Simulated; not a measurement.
# How well the gap of MgCdTe2 (zincblende [001] superlattice) (P-4m2) can be computed, part 2 of 2

Wanted: the gap of MgCdTe2 (zincblende [001] superlattice) (P-4m2) by functionals, hybrids and G0W0, carried to the basis limit, with what remains uncertain.

Density functionals, hybrids, G0W0, plane waves, PAW. Known limits of the many-body steps: not at the basis limit; no spin-orbit coupling; coarse k mesh.

So far. Step 4 (HSE06): The gap stands +0.97 eV against PBEsol. Step 5 (G0W0, 4×4×2 mesh, 66 empty bands, screening to 36 eV …): The gap on the mesh goes from 1.42 eV to 2.28 eV, a correction of +0.86 eV. Between the two edge states, bare exchange in place of the xc potential would open the gap by 5.99 eV, and correlation takes back 5.13 eV.

The structure was built from a prototype and need not be the compound's stable phase.

**6. G0W0, 4×4×2 mesh, 261 empty bands, screening to 90 eV, PAW set soft_1 files**

Level of this step: G0W0 on PBEsol, plane waves, PAW; PAW set soft_1.

Bands and screening cutoff are moved together, since each hides the error of the other.

The input, input.yaml:

```yaml
crystal:
  lattice:
    - [4.5763723604, 0.0, 0.0]
    - [0.0, 4.5763129281, 0.0]
    - [0.0, 0.0, 6.4455745465]
  atoms:
    - { symbol: Cd, position: [0.0, 0.0, 0.1247966976] }
    - { symbol: Te, position: [0.5, 0.0, 0.378355293] }
    - { symbol: Mg, position: [0.5, 0.5, 0.6248127342] }
    - { symbol: Te, position: [0.0, 0.5, 0.8712558523] }
kpoints:
  mp_grid: { grid: [4, 4, 2] }
hamiltonian:
  xc: pbesol
  pseudopotentials: { kind: paw, paw: { folder: soft_1 }, xc_functional: pbe }
scf:
  occupations: { method: fixed }
gw:
  n_empty_bands: 261
  ecut_chi: 90.0
  qp_bands: [v2, c2]
  qp_kpoints: band_edges
  screening: { model: contour_deformation }
```

On the command line:

```console
$ dft run input.yaml --threads 4 --pin off --max-ram 17510MiB --backend cpu --events-out ev --progress --plain --runs-dir out
```

Numbers of over 12 decimals in the logs are rounded to 6 here.

Log:

```text
[...]
Crystal: 4 atoms, lattice volume = 134.989 Å³
Basis set: ecut = 420 eV, 2661 PW (Γ)
Bands: 38, of which v1, the nominal top of the filled ones, is band 31 counted from 1 (30 counted from 0)
Symmetry: 4 space group operations
[...]
k-points: 18 of 32
[...]
SCF iter   1: F=—  HF=-23901.868663 eV  |F-HF|=—  |Δ(HF+E_count)|=         —  Δρ=2.38e-2  dr2=6.70e-1  ethr=3.10e-3  ⟨swp⟩=4.9  Hψ=2304  notcnv=0  defer=82
[...]
SCF iter   8: F=-23901.752026 eV  HF=-23901.752026 eV  |F-HF|=8.32e-8  |Δ(HF+E_count)|=   1.48e-6  Δρ=7.19e-6  dr2=7.64e-8  ethr=1.61e-10  ⟨swp⟩=13.7  Hψ=3860  notcnv=0
SCF 1 converged in 8 iterations: F = -23901.752026 eV  dr2 = 7.64e-8
[...]
G₀W₀ screening: q 1/18
[... further progress lines ...]
SCF converged after 8 iterations
Free energy (F): -23901.752026 eV
[...]
Internal energy: -23901.752026 eV  (E = F + TS)
E sigma→0 (E₀):  -23901.752026 eV
Fermi energy:    5.802980 eV
[...]
--- Band table (eV; the first three rows and the last of 18) ---
  k-point 0: bands = [... 27 lower, 4.2369, 5.7595, 5.8030, 5.8030, 7.2219, 8.4617, 8.9061, 10.7996, ... 3 higher]
  k-point 1: bands = [... 27 lower, 4.7175, 4.7178, 5.0859, 5.0860, 8.9589, 9.3112, 9.4543, 9.5927, ... 3 higher]
  k-point 2: bands = [... 27 lower, 4.1088, 4.5118, 5.1520, 5.6657, 8.5209, 9.0955, 10.3772, 10.8329, ... 3 higher]
  k-point 17: bands = [... 27 lower, 3.5312, 3.8047, 3.9478, 3.9479, 10.3429, 10.3431, 10.3639, 11.1489, ... 3 higher]
[...]
0    30      5.8030   -16.8451     1.4913   -14.8382  0.7539     5.2795     5.2874  root
     0    31      5.8030   -16.8451     1.4913   -14.8382  0.7539     5.2795     5.2874  root
     0    32      7.2219    -8.4715    -3.5818   -12.4564  0.7788     7.6291     7.6250  root
     0    33      8.4617    -5.3203    -3.4627    -8.9410  0.7803     8.6204     8.6198  root
     1    30      5.0859   -16.2845     1.6981   -14.0276  0.7467     4.5170     4.5273  root
     1    31      5.0860   -16.2841     1.6981   -14.0274  0.7467     4.5171     4.5274  root
     1    32      8.9589    -8.2074    -3.8730   -12.4968  0.7654     9.3804     9.3754  root
     1    33      9.3112    -6.0185    -3.6744    -9.9334  0.7762     9.5534     9.5518  root
     2    30      5.1520   -15.8879     1.6184   -13.7092  0.7474     4.5816     4.5919  root
     2    31      5.6657   -16.7162     1.5335   -14.6549  0.7524     5.1295     5.1380  root
     2    32      8.5209    -8.5221    -3.6995   -12.6136  0.7704     8.9170     8.9128  root
     2    33      9.0955    -5.7922    -3.6710    -9.7128  0.7726     9.3469     9.3452  root
     5    30      5.2906   -16.4818     1.6213   -14.3183  0.7487     4.7391     4.7485  root
     5    31      5.3065   -16.5327     1.5850   -14.4290  0.7504     4.7795     4.7879  root
     5    32      7.7923    -8.0698    -3.6428   -12.0966  0.7751     8.1801     8.1763  root
     5    33      8.7181    -6.3777    -3.6946   -10.3958  0.7751     9.0444     9.0416  root
     6    30      5.1520   -15.8879     1.6184   -13.7092  0.7474     4.5816     4.5919  root
     6    31      5.6657   -16.7164     1.5336   -14.6550  0.7524     5.1295     5.1380  root
     6    32      8.5208    -8.5221    -3.6995   -12.6135  0.7704     8.9169     8.9127  root
     6    33      9.0957    -5.7924    -3.6710    -9.7131  0.7726     9.3471     9.3454  root
     9    30      5.1079   -15.9953     1.6712   -13.7503  0.7459     4.5231     4.5340  root
     9    31      5.2503   -16.3506     1.6358   -14.1541  0.7483     4.6796     4.6897  root
     9    32      9.1497    -8.0668    -3.9538   -12.4485  0.7631     9.5831     9.5776  root
     9    33      9.7943    -6.2701    -3.9055   -10.5125  0.7677    10.1345    10.1312  root
    13    30      5.2907   -16.4819     1.6213   -14.3184  0.7487     4.7392     4.7486  root
    13    31      5.3063   -16.5332     1.5851   -14.4294  0.7504     4.7793     4.7877  root
    13    32      7.7923    -8.0699    -3.6428   -12.0967  0.7751     8.1801     8.1763  root
    13    33      8.7182    -6.3778    -3.6946   -10.3959  0.7751     9.0445     9.0417  root
    16    30      4.2666   -15.3579     1.9557   -12.7748  0.7341     3.6241     3.6393  root
    16    31      4.2734   -15.5444     1.8819   -13.0811  0.7363     3.6795     3.6920  root
    16    32      8.2816    -7.2148    -3.6011   -11.1322  0.7726     8.6005     8.5980  root
    16    33      8.4066    -4.9547    -3.4670    -8.5667  0.7811     8.5522     8.5516  root
```

The job ended after 2.4 min (4 threads of Arm Neoverse V1, shared host; peak memory 1.6 GiB; 9 min of CPU time).

This step gave:

- bands summed: 292
- RPA ε∞ on this mesh (eigenvalues): 8.143, 9.299, 9.299
- plane waves in the screening matrix: 253
- q-points in the mesh: 32
- G0W0 gap on the mesh: 2.338 eV
- k of the valence top: 0, 0, 0
- k of the conduction bottom: 0, 0, 0
- starting gap on the mesh: 1.419 eV
- Z at the valence top: 0.7539
- Z at the conduction bottom: 0.7788
- least direct G0W0 gap on the computed points: 2.338 eV

Against the run with 4×4×2 mesh, 66 empty bands, screening to 36 eV, PAW set soft_1 files, the gap moves by +0.05 eV.

Limits: finite bands, cutoff and mesh; no spin-orbit coupling; coarse k mesh. v1 is the top filled band, c1 the lowest empty one. Levels before and after the correction, in eV, zero at the valence-band top of each column:

```
           conduction bottom  valence top
Kohn-Sham               1.42         0.00
     G0W0               2.34         0.00
```

```csv
,level,occupation,energy (eV)
Kohn-Sham,Γ v2-v1,2,0.000
Kohn-Sham,Γ c1,0,1.419
Kohn-Sham,Γ c2,0,2.659
G0W0,Γ v2-v1,2,0.000
G0W0,Γ c1,0,2.338
G0W0,Γ c2,0,3.332
```

The parts of the quasiparticle energy at the two band edges (eV; QP = start + Σx + Σc − Vxc):

```csv
run,edge,start,Σx,Σc,Vxc,Z,QP
97 bands,valence top,5.80,-16.85,1.99,-14.84,0.76,5.78
97 bands,conduction bottom,7.22,-8.47,-3.14,-12.46,0.78,8.06
292 bands,valence top,5.80,-16.85,1.49,-14.84,0.75,5.29
292 bands,conduction bottom,7.22,-8.47,-3.58,-12.46,0.78,7.62
```

**7. The ladder**

Times are wall times on 4 threads of Arm Neoverse V1, shared host, good to a factor of about two. G0W0 rows are gaps on the mesh, lowered by the amount that the mesh misses the start's edges, a rough step that assumes the same correction there.

```csv
level,gap (eV),least direct gap (eV),time
PBEsol,1.42,1.42,14 s
PBEsol+SOC,1.16,1.16,43 s
HSE06,2.40,2.40,51 s
G0W0@PBEsol (66 empty bands),2.28,-,27 s
G0W0@PBEsol (261 empty bands),2.34,-,2.4 min
```

**8. Adding up the best estimate**

```
                                                                   term      eV  running total (eV)
                                             G0W0 on the mesh, top rung   2.338               2.338
to the limit, by a line in one over the bands through the two top rungs  +0.027               2.365
                                         spin-orbit change, from PBEsol  −0.265               2.100
```

**9. Summary of results**

| Property | Result |
| --- | --- |
| PBEsol gap | 1.42 eV, direct |
| HSE06 | 2.40 eV |
| G0W0, top rung on the mesh | 2.34 eV |
| best estimate, G0W0@PBEsol with spin-orbit change | 2.10 eV |
| GW settings of the top rung | 4×4×2 mesh, 261 empty bands, screening to 90 eV, PAW set soft_1 files |
| known limits | one-shot GW, static lattice; one k mesh, untested; coarse k mesh |

**Reading.** The best estimate for G0W0@PBEsol is 2.10 eV, direct on the mesh, against 1.16 eV at the start (both with spin-orbit coupling). The limit rests on the two highest rungs, unchecked by another pair. Among the functionals HSE06 comes nearest: +0.03 eV from the estimate without its spin-orbit term (2.36 eV). All runs took 4.6 min, 61 % of it in G0W0. The 4×4×2 mesh is coarse for this cell (its supercell is 13 Å along the shortest edge). The RPA ε∞ on it, from the PBEsol start, is 8.14 and 9.30; such meshes misread the long-range screening, most where the gap is narrow.

[Paths, hosts, dates, memory and timing lines, banners, echoed tables and standing remarks are left out of the program output.]

[Logs are printed without paths, hosts, clocks, repeated set-up lines and the standing remarks that a program may print on its own settings, such as how far it seeks lower states.]

[Runs of the session that timed out or met a known fault of the program may be left out.]

[Cells called generated may have been cut or substituted from an entry of the Crystallography Open Database or the Materials Project.]

[Hosts, paths, dates, database ids (printed as entryN), source tags and the programs' standing remarks are cut or masked in the printed files.]
